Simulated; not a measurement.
## One crystal, many levels of theory: WSSe/WSSe/WSSe (multilayer of trigonal-prismatic sheets)

What gap does each level of theory give for WSSe/WSSe/WSSe (multilayer of trigonal-prismatic sheets), and in what time?

Method: density functionals, hybrids and G0W0, plane waves, PAW.

### Step 1. The structure

The cell holds 9 atoms: 3 W, 3 S and 3 Se. Cell: a = 3.187 Å, b = 3.187 Å, c = 54.600 Å, α = 90.0°, β = 90.0°, γ = 120.0°. Regions: layer 1 (WSSe), 3 atoms (1 W, 1 S and 1 Se); layer 2 (WSSe), 3 atoms (1 W, 1 S and 1 Se); layer 3 (WSSe), 3 atoms (1 W, 1 S and 1 Se). Vacuum lies along c.

The structure was relaxed with LDA. The runs that relaxed it are not among those shown. Spin-orbit coupling is left out unless a step names it. The Coulomb interaction is cut off across the vacuum.

The logs state that the PAW files were generated under PBE.

### Step 2. LDA on the 9×9×1 mesh

Levels along a band path and on the mesh show where this functional puts the band edges.

This step: DFT, LDA, plane waves, PAW; PAW set soft_1.

File input.yaml:

```yaml
crystal:
  lattice:
    - [3.1867613034, 0.0, 0.0]
    - [-1.5933806517, 2.7598162445, 0.0]
    - [0.0, 0.0, 54.6]
  atoms:
    - { symbol: W, position: [0.3333333333, 0.6666666667, 0.3873155061] }
    - { symbol: S, position: [0.6666666667, 0.3333333333, 0.415326609] }
    - { symbol: Se, position: [0.6666666667, 0.3333333333, 0.3562229381] }
    - { symbol: W, position: [0.6666666667, 0.3333333333, 0.5015781352] }
    - { symbol: S, position: [0.3333333333, 0.6666666667, 0.5295834703] }
    - { symbol: Se, position: [0.3333333333, 0.6666666667, 0.4704310147] }
    - { symbol: W, position: [0.3333333333, 0.6666666667, 0.6158240096] }
    - { symbol: S, position: [0.6666666667, 0.3333333333, 0.6437770619] }
    - { symbol: Se, position: [0.6666666667, 0.3333333333, 0.5846717375] }
  periodic: [true, true, false]
kpoints:
  mp_grid: { grid: [9, 9, 1] }
  band_path:
    path:
      - [0, 0, 0]
      - [0.5, 0, 0]
      - [0.3333333333333, 0.3333333333333, 0]
      - [0, 0, 0]
    npoints: 10
hamiltonian:
  xc: lda
  pseudopotentials: { kind: paw, paw: { folder: soft_1 }, xc_functional: pbe }
scf:
  occupations: { method: fermi_dirac, width: 0.02 }
  n_extra_bands: 7
output:
  eigenvalues: true
  forces: true
  stress: true
  write_density: true
  write_potential: true
  elf: true
  volumetric_format: npy
```

On the command line:

```sh
$ dft run input.yaml --threads 3 --pin off --max-ram 92160MiB --backend cuda --events-out ev --progress --plain --runs-dir out --devices 1 --max-vram 13GiB
```

Numbers of over 12 decimals in the logs are rounded to 6 here.

Output:

```text
scf.n_extra_bands = 7 over 54 filled bands (N_el = 108.0): the run solves 61 bands
GPUs: using 1 of 1 available (devices: 1).
Engine: dft, x86_64-unknown-linux-gnu
Pseudopotentials: kind: paw
Pseudopotential: W, paw, valence charge 14, recommended cutoff 420 eV (normal), soft_1/W.paw
Pseudopotential: S, paw, valence charge 6, recommended cutoff 420 eV (normal), soft_1/S.paw
Pseudopotential: Se, paw, valence charge 16, recommended cutoff 420 eV (normal), soft_1/Se.paw
Functional definition: SPW92
  exchange = slater_x
  correlation = pw_c
device memory: the entry about to start is reckoned to put 6.3 GiB on a device that reports 69.2 GiB free (of which the cap on the GPU budget leaves the run 13.0 GiB)
GPU FFT provider: cuFFT
GPU libraries: cuBLAS 13.8.2, cuFFT 12.4.0, cuSOLVER 12.3.4
Crystal: 9 atoms, lattice volume = 480.200 Å³
Basis set: ecut = 420 eV, 9471 PW (Γ)
Bands: 61, of which v1, the nominal top of the filled ones, is band 54 counted from 1 (53 counted from 0)
Symmetry: 6 space group operations
Space group: P3m1 (ITA 156), of the structure as read, at distance tolerance 7.8e-5 Å
k-points: 12 of 81 (time reversal used)
Non-local potential: W, projectors of the file, l = 0: 3, l = 1: 2, l = 2: 2, l = 3: 1
Non-local potential: S, projectors of the file, l = 0: 2, l = 1: 2, l = 2: 1
Non-local potential: Se, projectors of the file, l = 0: 2, l = 1: 2, l = 2: 3, l = 3: 1
PAW form: soft (Blöchl's): semilocal exchange-correlation on the pseudo side does not see the compensation charge
PAW frozen core: W, regenerated for the run's functional, and the local potential with it (the file was generated under x = pbe(κ = 0.804, μ = 0.219515), c = pbe(β = 0.066725))
PAW frozen core: S, regenerated for the run's functional, and the local potential with it (the file was generated under x = pbe(κ = 0.804, μ = 0.219515), c = pbe(β = 0.066725))
PAW frozen core: Se, regenerated for the run's functional, and the local potential with it (the file was generated under x = pbe(κ = 0.804, μ = 0.219515), c = pbe(β = 0.066725))
PAW one-centre angular grid: W, 590 points (default); XC on 64 Gauss nodes
PAW one-centre angular grid: S, 110 points (default); XC on 64 Gauss nodes
PAW one-centre angular grid: Se, 590 points (default); XC on 64 Gauss nodes
Initial density: superposition of atomic densities (neutral atoms: chi_scale 0, normalization atom)
Initial wavefunctions: pseudopotential atomic-orbital guess
GPU buffer pool allocated for 216000 grid points (all kernels)
GPU transforms: local potential and band sums: pruned to the plane-wave sphere, on 24×24×375
Functional: x = slater, c = lda
SCF iter   1: F=—  HF=-49158.438431 eV  |F-HF|=—  |Δ(HF+E_count)|=         —  Δρ=2.29e-2  dr2=4.46e0  ethr=3.10e-3  ⟨swp⟩=12.4  Hψ=4449  notcnv=0
preconditioner: auto → Resta (q_TF=auto, 2.128 Å⁻¹)  ε∞=3.2  [insulator: Δε(μ)=1.218 eV  Ē_g=8.317 eV  σ=0.020 eV  W_gap=1.00  n_scr=36 (ndim 8)  ℏωp=12.5 eV  f_vac=0.647  D(μ)=0.00/eV (n_scr^D=0)  ε∞_Penn≈3.2  vacuum switching on, ρ_ref=5.0e-3 e/Å³]
SCF iter   2: F=—  HF=-49157.600663 eV  |F-HF|=—  |Δ(HF+E_count)|=   8.38e-1  Δρ=1.41e-2  dr2=5.03e1  ethr=3.10e-3  ⟨swp⟩=4.2  Hψ=1424  notcnv=0  defer=28  recentre
preconditioner: auto → LDOS  [metal: Δε(μ)=0.045 eV  Ē_g=7.881 eV  σ=0.020 eV  W_gap=0.44  n_scr=36 (ndim 8)  ℏωp=12.5 eV  f_vac=0.646  D(μ)=7.63/eV (n_scr^D=28)  β→1.0]
SCF iter   3: F=—  HF=-49157.555474 eV  |F-HF|=—  |Δ(HF+E_count)|=   4.52e-2  Δρ=1.39e-2  dr2=1.45e0  ethr=3.10e-3  ⟨swp⟩=3.2  Hψ=1042  notcnv=0  defer=14
SCF iter   4: F=—  HF=-49157.737590 eV  |F-HF|=—  |Δ(HF+E_count)|=   1.82e-1  Δρ=9.83e-3  dr2=6.65e0  ethr=1.34e-3  ⟨swp⟩=4.3  Hψ=1417  notcnv=0  defer=23  recentre
SCF iter   5: F=—  HF=-49157.204756 eV  |F-HF|=—  |Δ(HF+E_count)|=   5.33e-1  Δρ=3.36e-3  dr2=5.19e-1  ethr=1.34e-3  ⟨swp⟩=4.1  Hψ=1267  notcnv=0  defer=12
[...]
SCF iter   9: F=—  HF=-49157.170054 eV  |F-HF|=—  |Δ(HF+E_count)|=   6.04e-3  Δρ=5.68e-4  dr2=9.65e-2  ethr=1.37e-4  ⟨swp⟩=3.7  Hψ=1116  notcnv=0  defer=22
SCF iter  10: F=—  HF=-49157.158973 eV  |F-HF|=—  |Δ(HF+E_count)|=   1.11e-2  Δρ=9.83e-4  dr2=8.05e-3  ethr=8.93e-5  ⟨swp⟩=5.0  Hψ=1762  notcnv=0  defer=25
SCF iter  11: F=—  HF=-49157.157792 eV  |F-HF|=—  |Δ(HF+E_count)|=   1.18e-3  Δρ=3.15e-4  dr2=9.07e-4  ethr=7.45e-6  ⟨swp⟩=3.2  Hψ=1382  notcnv=0  defer=26
SCF iter  12: F=—  HF=-49157.157360 eV  |F-HF|=—  |Δ(HF+E_count)|=   4.31e-4  Δρ=1.59e-4  dr2=2.43e-4  ethr=8.39e-7  ⟨swp⟩=3.0  Hψ=1309  notcnv=0  defer=26
SCF iter  13: F=—  HF=-49157.157339 eV  |F-HF|=—  |Δ(HF+E_count)|=   2.16e-5  Δρ=9.02e-5  dr2=1.00e-4  ethr=2.25e-7  ⟨swp⟩=3.0  Hψ=1256  notcnv=0  defer=26
SCF iter  14: F=—  HF=-49157.157275 eV  |F-HF|=—  |Δ(HF+E_count)|=   6.34e-5  Δρ=4.28e-5  dr2=9.54e-6  ethr=9.28e-8  ⟨swp⟩=3.2  Hψ=1242  notcnv=0  defer=26
SCF iter  15: F=—  HF=-49157.157871 eV  |F-HF|=—  |Δ(HF+E_count)|=   5.96e-4  Δρ=2.34e-5  dr2=6.48e-6  ethr=8.83e-9  ⟨swp⟩=3.5  Hψ=1400  notcnv=0  defer=26
SCF iter  16: F=—  HF=-49157.157871 eV  |F-HF|=—  |Δ(HF+E_count)|=   7.03e-7  Δρ=6.08e-6  dr2=1.98e-7  ethr=6.00e-9  ⟨swp⟩=2.8  Hψ=1047  notcnv=0  defer=26
SCF iter  17: F=-49157.157871 eV  HF=-49157.157871 eV  |F-HF|=4.34e-8  |Δ(HF+E_count)|=   5.00e-8  Δρ=3.30e-6  dr2=6.63e-8  ethr=9.26e-11  ⟨swp⟩=28.8  Hψ=9671  notcnv=0
SCF 1 converged in 17 iterations: F = -49157.157871 eV  dr2 = 6.63e-8
  Residual-converged pass: ⟨swp⟩=1.0  Hψ=780  notcnv=0  max |occ|·‖R‖ = 7.0e-9 eV (tolerance 1.0e-8 eV)  dr2=6.63e-8  dr2_onsite=1.10e-8  max |Δocc| = 3.1e-15
[...]
device memory: the entry about to start is reckoned to put 4.4 GiB on a device that reports 63.8 GiB free (of which the cap on the GPU budget leaves the run 13.0 GiB)
NSCF: frozen V_eff on 31 k-points
WARN: The output density's exchange-correlation potential varies sharply where the density is thin. Do not read a vacuum level from v_tot or v_xc, or from such a field of the output density. On a cell that repeats whose density bears no net charge and no dipole along the vacuum's axis use v_es (v_loc + v_h of the components); under efield.dipole_correction with no amplitude use v_es + v_field, which holds any externa [...]
SCF converged after 17 iterations
Free energy (F): -49157.157871 eV
Harris-Foulkes:  -49157.157871 eV  (|F-HF|=4.34e-8)
Internal energy: -49157.157870 eV  (E = F + TS)
E sigma→0 (E₀):  -49157.157871 eV
Entropy (-TS):   -0.000000 eV (-0.000 meV/atom)
Fermi energy:    -4.709550 eV
--- Per-component energies (eV) ---
  E_band       = -3459.962841
  E_kinetic    = 1929.988851
  E_local      = -923453.463819  (includes V_loc(G=0)·N_el)
  E_nonlocal   = -1002.246450
  E_hartree    = 460701.432017
  E_xc         = -1321.671801
  E_vxc        = -1221.844885  (∫ρ·V_xc dr)
  E_paw        = -32841.568116  (= ΣΔE_a)
  E_vpaw       = -1115.329273  (= ΣTr[D̂ρ^β])
  E_aug_tail   = -0.000630  (compensation charges beyond the density's cutoff)
  E_ewald      = 446822.410656
  E_core_change = 7.961421  (= ΣΔE_core)
  E_smearing   = -0.000000  (= −TS)
  E_closure    = 0.000000  (closes the sum)
  Σ components = -49157.157871   (vs F -49157.157871, Δ=0.00e0)
--- Forces (eV/Å), atoms counted from 1 ---
  atom   1  W      0.00000000     0.00000000    -0.00000781
  atom   2  S      0.00000000     0.00000000     0.00046732
  atom   3  Se     0.00000000     0.00000000    -0.00040286
  atom   4  W      0.00000000     0.00000000    -0.00032226
  atom   5  S     -0.00000000    -0.00000000    -0.00033042
  atom   6  Se    -0.00000000     0.00000000     0.00062539
  atom   7  W      0.00000000     0.00000000     0.00016255
  atom   8  S      0.00000000    -0.00000000     0.00003997
  atom   9  Se     0.00000000     0.00000000     0.00031561
  max |Σ_I F_I| component: 5.47e-4 eV/Å
--- 2D stress c σ (N/m, compression-positive) ---
       -0.015230      -0.000000       0.000000
        0.000000      -0.015230       0.000000
        0.000000       0.000000       0.000000
  P = ½ c Tr σ = -0.0152 N/m
--- Band table (eV; the first three rows and the last of 12) ---
  k-point 0: bands = [... 50 lower, -6.2841, -6.0446, -5.5223, -4.9421, -3.2054, -3.2054, -2.9023 (-2.9023°), -2.9023 (-2.9023°), ... 3 higher]
  k-point 1: bands = [... 50 lower, -6.4793, -6.0713, -5.6351, -5.1771, -3.5890, -3.3368, -3.2010, -2.8723, ... 3 higher]
  k-point 2: bands = [... 50 lower, -6.7082, -6.6466, -6.2728, -5.7548, -4.1938, -3.5757, -3.5488, -3.0708, ... 3 higher]
  k-point 11: bands = [... 50 lower, -7.3968, -6.2991, -5.7117, -5.0870, -4.4039, -3.7995, -3.3978, -3.1909, ... 3 higher]
  ° read free of the cell's end (the report's vacuum.weakly_bound_levels)
```

Run time: 11 s. Hardware: 1 × NVIDIA H100 80GB HBM3 (shared by 6 runs) with 3 threads of AMD EPYC 7R13 (Zen 3), shared host; peak memory 1.2 GiB; 14 s of CPU time.

Numbers from this step:

```yaml
filled_bands: 54
gap: 0.4265 eV
valence_top_at: Γ
conduction_bottom_at: k = (0.167, 0.167, 0.000)
least_direct_gap: 0.6831 eV
cell_height: 54.6 Å
thickness_between_outer_atoms: 15.70 Å
ionisation_potential_top_face: 5.900 eV
electron_affinity_top_face: 5.474 eV
```

Over mesh and path the gap is 0.427 eV, from k = Γ to k = (0.167, 0.167, 0.000). The least direct gap found is 0.683 eV, at k = (0.333, 0.333, 0.000). The program's warnings for this run: xc potential rough in thin density.

### Step 3. LDA+SOC on the 9×9×1 mesh

This run has two-component orbitals with spin-orbit coupling.

This step: DFT, LDA with spin-orbit coupling, plane waves, PAW; PAW set soft_1.

input.yaml: that of step 2 with these lines changed.

```diff
@@ -20,13 +20,16 @@
     path:
-      - [0, 0, 0]
-      - [0.5, 0, 0]
-      - [0.3333333333333, 0.3333333333333, 0]
-      - [0, 0, 0]
-    npoints: 10
+      - [0.0, 0.0, 0.0]
+      - [0.5, 0.0, 0.0]
+      - [0.3333333333, 0.3333333333, 0.0]
+      - [0.1666666667, 0.1666666667, 0.0]
+    npoints: 1
 hamiltonian:
   xc: lda
-  pseudopotentials: { kind: paw, paw: { folder: soft_1 }, xc_functional: pbe }
+  pseudopotentials: { kind: paw_fr, paw: { folder: soft_1 }, xc_functional: pbe }
 scf:
   occupations: { method: fermi_dirac, width: 0.02 }
-  n_extra_bands: 7
+  n_extra_bands: 14
+magnetization:
+  noncollinear: true
+  spin_orbit: true
 output:
```

Output:

```text
[...]
GPUs: using 1 of 1 available (devices: 1).
[...]
non-collinear run that drives no moment, with spin-orbit: no starting moment large enough to seed its density (crystal.atoms[].spin), no starting occupations that ask for one, no magnetisation constraint and no magnetic field, so the semilocal B_xc is pinned to zero
[...]
GPU FFT provider: cuFFT
GPU libraries: cuBLAS 13.8.2, cuFFT 12.4.0, cuSOLVER 12.3.4
Crystal: 9 atoms, lattice volume = 480.200 Å³
Basis set: ecut = 420 eV, 9471 PW (Γ)
Bands: 122, of which v1, the nominal top of the filled ones, is band 108 counted from 1 (107 counted from 0)
Symmetry: 6 space group operations + 6 with time reversal
[...]
k-points: 12 of 81 (time reversal used)
Projection manifold: j_resolved (fully-relativistic pseudo-atomic orbitals)
[...]
atom   7  W      0.00000000     0.00000000     0.00839879
  atom   8  S      0.00000000     0.00000000     0.00197672
  atom   9  Se     0.00000000     0.00000000    -0.01121146
  max |Σ_I F_I| component: 6.13e-4 eV/Å
--- 2D stress c σ (N/m, compression-positive) ---
       -0.069154       0.000000       0.000000
        0.000000      -0.069154       0.000000
        0.000000       0.000000       0.000000
  P = ½ c Tr σ = -0.0692 N/m
--- Band table (eV; the first three rows and the last of 12) ---
  k-point 0: bands = [... 104 lower, -5.4811, -5.4811, -4.8944, -4.8944, -3.2845, -3.2845, -3.1814, -3.1814, ... 10 higher]
  k-point 1: bands = [... 104 lower, -5.6377, -5.5961, -5.1504, -5.1253, -3.6490, -3.5885, -3.3853, -3.2845, ... 10 higher]
  k-point 2: bands = [... 104 lower, -6.2552, -6.2337, -5.7431, -5.7077, -4.2827, -4.1119, -3.6127, -3.6026, ... 10 higher]
  k-point 11: bands = [... 104 lower, -5.8920, -5.5038, -5.2746, -4.8658, -4.4486, -4.4058, -3.8570, -3.8021, ... 10 higher]
  ° read free of the cell's end (the report's vacuum.weakly_bound_levels)
[key lines of the parts left out:]
SCF converged after 17 iterations
Magnetization: |M| = 0.0000 μB,  M = (+0.0000, +0.0000, +0.0000) μB
Free energy (F): -49228.553077 eV
Fermi energy:    -4.707489 eV
```

The job ended after 18 s (1 × NVIDIA H100 80GB HBM3 (shared by 6 runs) with 3 threads; peak memory 1.7 GiB; 29 s of CPU time).

This step gave:

```
gap                             : 0.2661 eV
valence top at                  : K
conduction bottom at            : k = (0.167, 0.167, 0.000)
least direct gap                : 0.4172 eV
cell height                     : 54.6 Å
thickness between outer atoms   : 15.70 Å
ionisation potential (top face) : 5.825 eV
electron affinity (top face)    : 5.559 eV
```

Over mesh and listed points the gap is 0.266 eV, from k = (0.333, 0.333, 0.000) to k = (0.167, 0.167, 0.000). The least direct gap found is 0.417 eV, at k = (0.333, 0.333, 0.000). LDA+SOC against LDA: 0.266 − 0.427 = −0.161 eV. Mesh, set of files and cutoff are the same, but the valence top lies at another k point, so this need not be the shift of one pair of states. The spin-orbit run sees mesh and listed points alone, so its gap is an upper bound: the coupling can move an edge off these points, the more so as this crystal has no centre of inversion, and the change over the zone, its sign included where it is small, is not known. The program's warnings for this run: xc potential rough in thin density.

### Step 4. HSE06 on the 9×9×1 mesh

HSE06 mixes in a quarter of exact exchange at short range.

This step: DFT, HSE06, plane waves, PAW; PAW set soft_1.

input.yaml: that of step 3 with these lines changed.

```diff
@@ -26,14 +26,9 @@
 hamiltonian:
-  xc: lda
-  pseudopotentials: { kind: paw_fr, paw: { folder: soft_1 }, xc_functional: pbe }
+  xc: hse06
+  pseudopotentials: { kind: paw, paw: { folder: soft_1 } }
 scf:
-  occupations: { method: fermi_dirac, width: 0.02 }
-  n_extra_bands: 14
-magnetization:
-  noncollinear: true
-  spin_orbit: true
+  occupations: { method: fixed }
+  n_extra_bands: 7
 output:
   eigenvalues: true
-  forces: true
-  stress: true
   write_density: true
```

Output:

```text
[...]
GPUs: using 1 of 1 available (devices: 1).
[...]
davidson cushion auto → on  (no smearing: the cushion is to keep the highest requested band from converging to the state above it; pin scf.eigensolver.cushion to override)
[...]
GPU FFT provider: cuFFT
GPU libraries: cuBLAS 13.8.2, cuFFT 12.4.0, cuSOLVER 12.3.4
Crystal: 9 atoms, lattice volume = 480.200 Å³
Basis set: ecut = 420 eV, 9471 PW (Γ)
[...]
k-point 0: bands = [... 50 lower, -6.5071, -6.3321, -5.6786, -5.0130, -2.7224, -2.7224, -2.4254, -2.4254, ... 3 higher]
  k-point 1: bands = [... 50 lower, -6.7601, -6.3780, -5.8424, -5.2763, -3.1352, -2.8317, -2.7584, -2.3340, ... 3 higher]
  k-point 2: bands = [... 50 lower, -7.0248, -6.9898, -6.5617, -5.9384, -3.7794, -3.1640, -3.0352, -2.5011, ... 3 higher]
  k-point 11: bands = [... 50 lower, -7.8922, -6.5080, -5.8282, -5.1157, -4.1001, -3.4055, -2.8452, -2.7069, ... 3 higher]
  the weakly bound empty levels are not read free of the cell's end (exact_exchange)
[key lines of the parts left out:]
Free energy (F): -50286.023643 eV
Fermi energy:    -5.012952 eV
```

Run time: 1.7 min. Hardware: 1 × NVIDIA H100 80GB HBM3 (shared by 6 runs) with 3 threads; peak memory 2.8 GiB; 2.8 min of CPU time.

This step gave:

```yaml
gap: 0.8743 eV
valence_top_at: Γ
conduction_bottom_at: k = (0.167, 0.167, 0.000)
least_direct_gap: 1.016 eV
ionisation_potential_top_face: 6.085 eV
electron_affinity_top_face: 5.211 eV
exact_exchange_fraction: 0.25
```

Over mesh and listed points the gap is 0.874 eV, from k = Γ to k = (0.167, 0.167, 0.000). The least direct gap found is 1.016 eV, at k = (0.333, 0.333, 0.000). On the 9×9×1 mesh alone the same run gives 0.913 eV, so that mesh misses an edge of HSE06: 0.913 − 0.874 = +0.039 eV. HSE06 against LDA: 0.874 − 0.427 = +0.447 eV, with the same mesh, files and cutoff, and both edges at the same k points. The program's warnings for this run: metallic iterate; xc potential rough in thin density.

(Continued in part 2 of 2.)

[Paths, hosts, dates, memory and timing lines, banners, echoed tables and standing remarks are left out of the program output.]

[Logs are printed without paths, hosts, clocks, repeated set-up lines and the standing remarks that a program may print on its own settings, such as how far it seeks lower states.]

[Runs of the session that timed out or met a known fault of the program may be left out.]

[Cells called generated may have been cut or substituted from an entry of the Crystallography Open Database or the Materials Project.]

[Hosts, paths, dates, database ids (printed as entryN), source tags and the programs' standing remarks are cut or masked in the printed files.]
